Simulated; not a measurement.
# Ru(0001) with 2 layers of random Ru-Ta, 2x2: scattering by chemical disorder

Wanted: resistance against the alloy's length, first Ru(0001) with 2 layers of random Ru-Ta, 2x2.

Main program and level: unnamed code; plane-wave DFT, PBE, PAW files; ballistic transport by layer matching (Landauer), zero bias; PAW set soft_1.

Report form: the programs' logs are mostly left out.

## 1. The starting structure

The cell holds 48 atoms: 44 Ru and 4 Ta. Its edges and angles: a = 5.412 Å, b = 5.412 Å, c = 25.691 Å, α = 90.0°, β = 90.0°, γ = 120.0°. It derives from Ru. Regions: lead, 40 atoms (40 Ru); scattering region, 8 atoms (4 Ta and 4 Ru). The structure is stacked along c, and the current runs across the ab planes.

## 2. With 2 alloy layers

In 2 layers a share of 0.5 of the sites is given to Ta at random. The layers about the cell's end stay perfect and serve as the lead. Disorder leaves little or no symmetry, which makes such runs dear. Energies from -0.05 to 0.05 eV in steps of 0.05 eV are too few for the program's thermal sum, so it prints no conductance; for a metal the transmission near the Fermi level serves, at a fraction of the cost.

input.yaml reads:

```yaml
crystal:
  lattice:
    - [5.4116, 0.0, 0.0]
    - [-2.7058, 4.6865830751, 0.0]
    - [0.0, 0.0, 25.6914]
  atoms:
    - { symbol: Ru, position: [0.1666666667, 0.3333333333, 0.0416666667] }
    - { symbol: Ru, position: [0.1666666667, 0.8333333333, 0.0416666667] }
    - { symbol: Ru, position: [0.6666666667, 0.3333333333, 0.0416666667] }
    - { symbol: Ru, position: [0.6666666667, 0.8333333333, 0.0416666667] }
    - { symbol: Ru, position: [0.3333333333, 0.1666666667, 0.125] }
    - { symbol: Ru, position: [0.3333333333, 0.6666666667, 0.125] }
    - { symbol: Ru, position: [0.8333333333, 0.1666666667, 0.125] }
    - { symbol: Ru, position: [0.8333333333, 0.6666666667, 0.125] }
[... 36 atom lines left out ...]
    - { symbol: Ru, position: [0.3333333333, 0.1666666667, 0.9583333333] }
    - { symbol: Ru, position: [0.3333333333, 0.6666666667, 0.9583333333] }
    - { symbol: Ru, position: [0.8333333333, 0.1666666667, 0.9583333333] }
    - { symbol: Ru, position: [0.8333333333, 0.6666666667, 0.9583333333] }
kpoints:
  mp_grid: { grid: [5, 5, 1] }
hamiltonian:
  xc: pbe
  pseudopotentials: { kind: paw, paw: { folder: soft_1 } }
scf:
  occupations: { method: fermi_dirac, width: 0.1 }
output:
  transmission:
    leads: [[0, 8]]
    kmesh: [10, 10]
    e_range: [-0.05, 0.05]
    de: 0.05
  write_potential: true
  write_density: true
  volumetric_format: npy
```

Launch:

```
dft run input.yaml --threads 4 --pin off --max-ram 15360MiB --backend cpu --events-out ev --progress --plain --runs-dir out
```

Run time: 6.2 min. Hardware: 4 threads of Intel Xeon 6975P-C (Granite Rapids), shared host; peak memory 6 GiB; 22 min of CPU time.

This step gave:

```yaml
free_energy: -298396.0605 eV
energy_at_zero_smearing: -298395.2565 eV
fermi_energy: 23.53 eV
cell_area: 25.36 Å²
transmission_per_spin_nearest_the_fermi_level: 2.653
open_channels_per_spin_nearest_the_fermi_level: 5.28
step_of_the_lead_s_potential: 26.8 meV
```

Per spin. The transmission, zone mean by energy, zero at the Fermi level:

| energy (eV) | transmission, zone mean |
| --- | --- |
| -0.0500 | 2.62 |
| 0.0000 | 2.65 |
| 0.0500 | 2.76 |

Per spin. Open channels, zone mean, lead against energy, zero at the Fermi level:

| energy (eV) | open channels, zone mean, lead |
| --- | --- |
| -0.0500 | 5.16 |
| 0.0000 | 5.28 |
| 0.0500 | 5.92 |

Transmission over k1 and k2. At 0.0000 eV from the Fermi level.

Values, 10 rows by 10 columns:
```
1.51 2.56 2.69 2.29 2.27 2.38 1.02 1.04 0.93 1.34
1.20 2.36 2.64 2.26 2.69 2.78 2.27 1.05 0.93 1.40
1.20 2.30 2.16 3.83 5.48 4.15 2.69 2.29 1.25 1.34
1.51 2.36 2.16 5.06 7.83 7.83 5.48 2.26 2.69 1.66
2.63 2.56 2.64 3.83 7.83 7.68 7.83 3.83 2.64 2.56
1.51 1.66 2.69 2.26 5.48 7.83 7.83 5.06 2.16 2.36
1.20 1.34 1.25 2.29 2.69 4.15 5.48 3.83 2.16 2.30
1.20 1.40 0.93 1.05 2.27 2.78 2.69 2.26 2.64 2.36
1.51 1.34 0.93 1.04 1.02 2.38 2.27 2.29 2.69 2.56
2.63 1.66 1.25 1.05 1.02 2.34 1.02 1.05 1.25 1.66
```
Columns: k1 (b1) from -0.5 to 0.4; rows upwards: k2 (b2) from -0.5 to 0.4.

Open channels over k1 and k2. At 0.0000 eV from the Fermi level.

Values, 10 rows by 10 columns:
```
 4.0  6.0  5.0  5.0  5.0  6.0  4.0  3.0  2.0  3.0
 3.0  5.0  5.0  5.0  5.0  5.0  5.0  3.0  2.0  2.0
 3.0  5.0  5.0  7.0  9.0  7.0  5.0  5.0  3.0  3.0
 4.0  5.0  5.0  9.0 12.0 12.0  9.0  5.0  5.0  4.0
 6.0  6.0  5.0  7.0 12.0 12.0 12.0  7.0  5.0  6.0
 4.0  4.0  5.0  5.0  9.0 12.0 12.0  9.0  5.0  5.0
 3.0  3.0  3.0  5.0  5.0  7.0  9.0  7.0  5.0  5.0
 3.0  2.0  2.0  3.0  5.0  5.0  5.0  5.0  5.0  5.0
 4.0  3.0  2.0  3.0  4.0  6.0  5.0  5.0  5.0  6.0
 6.0  4.0  3.0  3.0  4.0  6.0  4.0  3.0  3.0  4.0
```
Columns: k1 (b1) from -0.5 to 0.4; rows upwards: k2 (b2) from -0.5 to 0.4.

Over the solved energies the transmission per spin lies between 2.62 and 2.76, out of 5.45 channels of the lead on average (up to 5.92). The log calls the step of a lead's potential too much.

## 3. With 6 alloy layers

In 6 layers a share of 0.5 of the sites is given to Ta at random. A fresh draw is used; the growth of the resistance with length is what counts.

System of this step: Ru(0001) with 6 layers of random Ru-Ta, 2x2. The cell holds 64 atoms: 52 Ru and 12 Ta. Its edges and angles: a = 5.412 Å, b = 5.412 Å, c = 34.255 Å, α = 90.0°, β = 90.0°, γ = 120.0°. It derives from Ru. Regions: lead, 40 atoms (40 Ru); scattering region, 24 atoms (12 Ru and 12 Ta). The structure is stacked along c, and the current runs across the ab planes.

input.yaml reads:

```yaml
crystal:
  lattice:
    - [5.4116, 0.0, 0.0]
    - [-2.7058, 4.6865830751, 0.0]
    - [0.0, 0.0, 34.2552]
  atoms:
    - { symbol: Ru, position: [0.1666666667, 0.3333333333, 0.03125] }
    - { symbol: Ru, position: [0.1666666667, 0.8333333333, 0.03125] }
    - { symbol: Ru, position: [0.6666666667, 0.3333333333, 0.03125] }
    - { symbol: Ru, position: [0.6666666667, 0.8333333333, 0.03125] }
    - { symbol: Ru, position: [0.3333333333, 0.1666666667, 0.09375] }
    - { symbol: Ru, position: [0.3333333333, 0.6666666667, 0.09375] }
    - { symbol: Ru, position: [0.8333333333, 0.1666666667, 0.09375] }
    - { symbol: Ru, position: [0.8333333333, 0.6666666667, 0.09375] }
[... 52 atom lines left out ...]
    - { symbol: Ru, position: [0.3333333333, 0.1666666667, 0.96875] }
    - { symbol: Ru, position: [0.3333333333, 0.6666666667, 0.96875] }
    - { symbol: Ru, position: [0.8333333333, 0.1666666667, 0.96875] }
    - { symbol: Ru, position: [0.8333333333, 0.6666666667, 0.96875] }
kpoints:
  mp_grid: { grid: [5, 5, 1] }
hamiltonian:
  xc: pbe
  pseudopotentials: { kind: paw, paw: { folder: soft_1 } }
scf:
  occupations: { method: fermi_dirac, width: 0.1 }
output:
  transmission:
    leads: [[0, 8]]
    kmesh: [10, 10]
    e_range: [-0.05, 0.05]
    de: 0.05
  write_potential: true
  write_density: true
  volumetric_format: npy
```

Run time: 12 min. Hardware: 4 threads; peak memory 10 GiB.

Numbers from this step:

```yaml
free_energy: -424885.5889 eV
energy_at_zero_smearing: -424884.5933 eV
fermi_energy: 23.79 eV
transmission_per_spin_nearest_the_fermi_level: 2.022
step_of_the_lead_s_potential: 27.5 meV
```

Per spin. The transmission, zone mean by energy, zero at the Fermi level:

| energy (eV) | transmission, zone mean |
| --- | --- |
| -0.0500 | 2.03 |
| 0.0000 | 2.02 |
| 0.0500 | 2.02 |

Over the solved energies the transmission per spin lies between 2.02 and 2.03, out of 5.46 channels of the lead on average (up to 5.93). The log calls the step of a lead's potential too much.

## 4. With 10 alloy layers

In 10 layers a share of 0.5 of the sites is given to Ta at random. A fresh draw is used; the growth of the resistance with length is what counts.

System of this step: Ru(0001) with 10 layers of random Ru-Ta, 2x2. The cell holds 80 atoms: 60 Ru and 20 Ta. Cell: a = 5.412 Å, b = 5.412 Å, c = 42.819 Å, α = 90.0°, β = 90.0°, γ = 120.0°. It derives from Ru. Regions: lead, 40 atoms (40 Ru); scattering region, 40 atoms (20 Ru and 20 Ta). The structure is stacked along c, and the current runs across the ab planes.

input.yaml reads:

```yaml
crystal:
  lattice:
    - [5.4116, 0.0, 0.0]
    - [-2.7058, 4.6865830751, 0.0]
    - [0.0, 0.0, 42.819]
  atoms:
    - { symbol: Ru, position: [0.1666666667, 0.3333333333, 0.025] }
    - { symbol: Ru, position: [0.1666666667, 0.8333333333, 0.025] }
    - { symbol: Ru, position: [0.6666666667, 0.3333333333, 0.025] }
    - { symbol: Ru, position: [0.6666666667, 0.8333333333, 0.025] }
    - { symbol: Ru, position: [0.3333333333, 0.1666666667, 0.075] }
    - { symbol: Ru, position: [0.3333333333, 0.6666666667, 0.075] }
    - { symbol: Ru, position: [0.8333333333, 0.1666666667, 0.075] }
    - { symbol: Ru, position: [0.8333333333, 0.6666666667, 0.075] }
[... 68 atom lines left out ...]
    - { symbol: Ru, position: [0.3333333333, 0.1666666667, 0.975] }
    - { symbol: Ru, position: [0.3333333333, 0.6666666667, 0.975] }
    - { symbol: Ru, position: [0.8333333333, 0.1666666667, 0.975] }
    - { symbol: Ru, position: [0.8333333333, 0.6666666667, 0.975] }
kpoints:
  mp_grid: { grid: [5, 5, 1] }
hamiltonian:
  xc: pbe
  pseudopotentials: { kind: paw, paw: { folder: soft_1 } }
scf:
  occupations: { method: fermi_dirac, width: 0.1 }
output:
  transmission:
    leads: [[0, 8]]
    kmesh: [10, 10]
    e_range: [-0.05, 0.05]
    de: 0.05
  write_potential: true
  write_density: true
  volumetric_format: npy
```

It took 19 min on 4 threads; peak memory 8.2 GiB; 69 min of CPU time.

Numbers from this step:

```yaml
free_energy: -551373.7102 eV
energy_at_zero_smearing: -551372.4772 eV
fermi_energy: 23.94 eV
transmission_per_spin_nearest_the_fermi_level: 1.440
step_of_the_lead_s_potential: 27.3 meV
```

Per spin. Transmission, zone mean against energy, zero at the Fermi level:

| energy (eV) | transmission, zone mean |
| --- | --- |
| -0.0500 | 1.48 |
| 0.0000 | 1.44 |
| 0.0500 | 1.50 |

Over the solved energies the transmission per spin lies between 1.44 and 1.50, out of 5.46 channels of the lead on average (up to 5.94). The log calls the step of a lead's potential too much.

## 5. Resistance against length

This step: plane-wave DFT, PBE, PAW files; ballistic transport by layer matching (Landauer), zero bias; residual resistivity from the slope of the area resistance, atoms on the host's lattice; PAW set soft_1.

Numbers from this step:

```yaml
resistivity: 58.35 µΩ cm
intercept: 0.3369 fΩ m²
scatter_about_the_fit: 0.04878 fΩ m²
```

Resistance, by row:

| run | length (Å) | T | channels N | RA (fΩ m²) |
| --- | --- | --- | --- | --- |
| n2 | 4.282 | 2.68 | 5.453 | 0.6212 |
| n6 | 12.85 | 2.024 | 5.457 | 1.017 |
| n10 | 21.41 | 1.474 | 5.46 | 1.621 |

Table of area resistance by length of the alloy:

| length of the alloy (Å) | area resistance (fΩ m²) |
| --- | --- |
| 4.28 | 0.621 |
| 12.85 | 1.02 |
| 21.41 | 1.62 |

The area resistance goes from 0.62 to 1.6 fΩ m² between 4.3 and 21.4 Å, a slope of 58 µΩ cm.

By hand from the end points: (1.621 − 0.6212) fΩ m² / (21.41 − 4.28) Å = 58 µΩ cm, since 1 fΩ m² per Å is 1000 µΩ cm.

## 6. Results

```yaml
resistivity_from_the_slope: 58.4 µΩ cm
area_resistance_over_4p28_a: 0.621 fΩ m²
area_resistance_over_12p8_a: 1.02 fΩ m²
area_resistance_over_21p4_a: 1.62 fΩ m²
```

The slope gives 58 µΩ cm. The points scatter by 0.049 fΩ m² about the line, with one random draw a length in a 2x2 cell, so the slope is a rough value. Read with a model of isotropic scattering on a spherical Fermi surface and the lead's 1.7×10¹⁵ S/m², this slope means a mean free path near 7.8 Å (a rough figure, since the alloy's own channel count differs); over these lengths the model's slope is within 3 % of its bulk resistivity. The atoms sit on the host's lattice, so scattering by size misfit is left out. With 50 % of Ta, whose own structure is another, this is a hypothetical phase. Spin-orbit coupling is left out, which matters for Ta. A lead's potential steps by up to 28 meV from period to period, which the log calls too much, so longer leads could move the result.

[Logs are printed without paths, hosts, clocks, repeated set-up lines and the standing remarks that a program may print on its own settings, such as how far it seeks lower states.]

[Hosts, paths, dates, database ids (printed as entryN), source tags and the programs' standing remarks are cut or masked in the printed files.]
